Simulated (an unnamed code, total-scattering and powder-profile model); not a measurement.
# Reading a pair distribution function

The sample is crystalline Co2AgS2. G(r) = 4πr[ρ(r) − ρ₀] is calculated in real space: each pair gives a Gaussian of variance (Ui + Uj)(1 − δ₂/r² + Qbroad²r²) and weight bi bj/⟨b⟩², damped by exp(−(Qdamp r)²/2) and cut at Qmax. Settings: neutron weights, Uiso Ag 0.0103, Co 0.011, S 0.0136 Å², no Qmax cut, Qdamp 0.01 Å⁻¹, Qbroad 0.02 Å⁻¹, δ₂ 0 Å², r up to 8.0 Å.

```json
{"r (Å)": "0.90", "G (Å⁻²)": "-0.77"}
{"r (Å)": "1.00", "G (Å⁻²)": "-0.86"}
{"r (Å)": "1.10", "G (Å⁻²)": "-0.95"}
{"r (Å)": "1.20", "G (Å⁻²)": "-1.03"}
{"r (Å)": "1.30", "G (Å⁻²)": "-1.12"}
{"r (Å)": "1.40", "G (Å⁻²)": "-1.21"}
{"r (Å)": "1.50", "G (Å⁻²)": "-1.29"}
{"r (Å)": "1.60", "G (Å⁻²)": "-1.37"}
{"r (Å)": "1.70", "G (Å⁻²)": "-1.44"}
{"r (Å)": "1.80", "G (Å⁻²)": "-1.43"}
{"r (Å)": "1.90", "G (Å⁻²)": "-1.17"}
{"r (Å)": "2.00", "G (Å⁻²)": "-0.51"}
{"r (Å)": "2.10", "G (Å⁻²)": "0.33"}
{"r (Å)": "2.20", "G (Å⁻²)": "0.73"}
{"r (Å)": "2.30", "G (Å⁻²)": "0.43"}
{"r (Å)": "2.40", "G (Å⁻²)": "-0.20"}
{"r (Å)": "2.50", "G (Å⁻²)": "-0.87"}
{"r (Å)": "2.60", "G (Å⁻²)": "-1.39"}
{"r (Å)": "2.80", "G (Å⁻²)": "-0.33"}
{"r (Å)": "2.90", "G (Å⁻²)": "1.11"}
{"r (Å)": "3.00", "G (Å⁻²)": "1.68"}
{"r (Å)": "3.10", "G (Å⁻²)": "0.89"}
{"r (Å)": "3.20", "G (Å⁻²)": "0.17"}
{"r (Å)": "3.30", "G (Å⁻²)": "1.25"}
{"r (Å)": "3.40", "G (Å⁻²)": "3.63"}
{"r (Å)": "3.50", "G (Å⁻²)": "4.61"}
{"r (Å)": "3.60", "G (Å⁻²)": "2.81"}
{"r (Å)": "3.70", "G (Å⁻²)": "-0.01"}
{"r (Å)": "3.80", "G (Å⁻²)": "-1.71"}
{"r (Å)": "3.90", "G (Å⁻²)": "-1.87"}
{"r (Å)": "4.00", "G (Å⁻²)": "-1.22"}
{"r (Å)": "4.10", "G (Å⁻²)": "-0.80"}
{"r (Å)": "4.20", "G (Å⁻²)": "-1.15"}
{"r (Å)": "4.30", "G (Å⁻²)": "-1.93"}
{"r (Å)": "4.40", "G (Å⁻²)": "-2.65"}
{"r (Å)": "4.50", "G (Å⁻²)": "-3.08"}
{"r (Å)": "4.60", "G (Å⁻²)": "-2.79"}
{"r (Å)": "4.70", "G (Å⁻²)": "-1.07"}
{"r (Å)": "4.80", "G (Å⁻²)": "1.98"}
{"r (Å)": "4.90", "G (Å⁻²)": "4.18"}
{"r (Å)": "5.00", "G (Å⁻²)": "3.34"}
{"r (Å)": "5.10", "G (Å⁻²)": "0.47"}
{"r (Å)": "5.20", "G (Å⁻²)": "-1.73"}
{"r (Å)": "5.30", "G (Å⁻²)": "-2.12"}
{"r (Å)": "5.40", "G (Å⁻²)": "-1.22"}
{"r (Å)": "5.50", "G (Å⁻²)": "0.17"}
{"r (Å)": "5.60", "G (Å⁻²)": "1.35"}
{"r (Å)": "5.70", "G (Å⁻²)": "1.75"}
{"r (Å)": "5.80", "G (Å⁻²)": "1.31"}
{"r (Å)": "5.90", "G (Å⁻²)": "0.78"}
{"r (Å)": "6.00", "G (Å⁻²)": "0.65"}
{"r (Å)": "6.10", "G (Å⁻²)": "0.27"}
{"r (Å)": "6.30", "G (Å⁻²)": "-0.83"}
{"r (Å)": "6.40", "G (Å⁻²)": "0.12"}
{"r (Å)": "6.50", "G (Å⁻²)": "1.19"}
{"r (Å)": "6.60", "G (Å⁻²)": "0.82"}
{"r (Å)": "6.70", "G (Å⁻²)": "-0.41"}
{"r (Å)": "6.80", "G (Å⁻²)": "-0.49"}
{"r (Å)": "6.90", "G (Å⁻²)": "0.56"}
{"r (Å)": "7.00", "G (Å⁻²)": "0.56"}
{"r (Å)": "7.10", "G (Å⁻²)": "-1.03"}
{"r (Å)": "7.20", "G (Å⁻²)": "-2.66"}
{"r (Å)": "7.30", "G (Å⁻²)": "-3.35"}
{"r (Å)": "7.40", "G (Å⁻²)": "-3.09"}
{"r (Å)": "7.50", "G (Å⁻²)": "-1.77"}
{"r (Å)": "7.60", "G (Å⁻²)": "0.69"}
{"r (Å)": "7.70", "G (Å⁻²)": "3.07"}
{"r (Å)": "7.80", "G (Å⁻²)": "3.24"}
{"r (Å)": "7.90", "G (Å⁻²)": "1.29"}
{"r (Å)": "8.00", "G (Å⁻²)": "0.08"}
```

**Question.** Assign the peaks at low r and give the coordination.

| maximum (Å) | G (Å⁻²) | heaviest pairs near it |
| --- | --- | --- |
| 2.20 | 0.7 | Co–S 2.184 Å, 4 per Co on average |
| 2.99 | 1.7 | Ag–S 2.988 Å, 8 per Ag on average |
| 3.48 | 4.6 | Ag–Co 3.497 Å, 8 per Ag on average; Ag–Ag 3.467 Å, 4 per Ag on average; S–S 3.467 Å, 4 per S on average |
| 4.11 | -0.8 | Co–S 4.097 Å, 8 per Co on average |

Weights bi bj/⟨b⟩² an atom pair: Ag–Ag 3.18, Ag–Co 1.34, Ag–S 1.53, Co–Co 0.56, Co–S 0.64, S–S 0.74.

Further pairs under 3.3 Å, not among the heaviest above: Co–Co 2.451 Å, 4 per Co.

Some elements scatter nearly alike (Co and S), so their split among the neighbours comes from the model, not from G(r).

Below the shortest distance G follows −4πρ₀r with ρ₀ = 0.0685 Å⁻³, a slope of -0.861 Å⁻³.

The structure:

Space group I4/mmm (no. 139), a = 3.4668 Å, c = 12.1509 Å.

```csv
site,atom,x,y,z
2a,Ag,0,0,0
4d,Co,1/2,0,1/4
4e,S,1/2,1/2,0.1406
```

A made-up structure: cell and coordinates come from a PBEsol relaxation of a made-up starting structure.

Measured cost: 2.3 min on 4 threads of Arm Neoverse V1, shared host (unnamed code, cell relaxation, PBEsol, spin-polarised, Co2AgS2, 5 atoms, k-mesh 11×11×11, cutoff 420 eV).

[Logs are printed without paths, hosts, clocks, repeated set-up lines and the standing remarks that a program may print on its own settings, such as how far it seeks lower states.]

[A formula made up here can match a known compound.]
